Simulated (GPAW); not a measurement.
Records of electronic-structure calculations.

```
H-BN-H chair monolayer: work function by functional and basis
1.0
     2.55978    0.00000    0.00000
    -1.27989    2.21684    0.00000
     0.00000    0.00000   16.75380
H N B
2 1 1
Direct
  0.66667 0.33333 0.41782
  0.33333 0.66667 0.58218
  0.66667 0.33333 0.47952
  0.33333 0.66667 0.51053
# method: GPAW, PAW setups; slab in vacuum (and 2 further levels or steps)
# program: GPAW 26.7.0
# settings of one run: mode pw, cutoff 500 eV, PBE, k mesh (12, 12), fermi-dirac smearing, smearing width 0.05 eV, nbands 200, dipole on, probe 4.8 Å, vac 7 Å
# cost: 10 runs, 2.9 min in all on 1 thread of Arm Neoverse V1, shared host (the runs of this entry)
# notes: The levels nearest the Fermi level on the mesh lie 2.73 eV apart, so the slab is gapped there: the smearing puts the Fermi level inside the gap, and from either face the ionisation energy is the work function plus 1.2 eV. Both are Kohn-Sham levels on the mesh, and semilocal gaps are too small, so the affinity tends to come out too large and the ionisation energy too small. Work functions of a gapped slab move with the place of the Fermi level in the gap; over the runs without a planted fault the highest filled level on the mesh lies 8.03 (revPBE) to 8.62 eV (vdW-DF2) under the upper vacuum level. The relaxation of atoms and cell ran in a fully periodic cell without the dipole layer, so the atoms of this polar layer felt a small spurious field. The layer’s cell and atoms come from the relaxation; spin-orbit coupling and temperature are left out.
# work function, upper and lower face (Fermi level placed in the gap by the smearing): 6.886 and 2.432 eV
# ionisation energy from the upper face (highest filled level on the mesh): 8.11 eV
# electron affinity from the upper face (lowest empty Kohn-Sham level on the mesh): 5.38 eV
# dipole along the normal: -0.140 e Å
```

[Logs are printed without paths, hosts, clocks, repeated set-up lines and the standing remarks that a program may print on its own settings, such as how far it seeks lower states.]

[Hosts, paths, dates, database ids (printed as entryN), source tags and the programs' standing remarks are cut or masked in the printed files.]
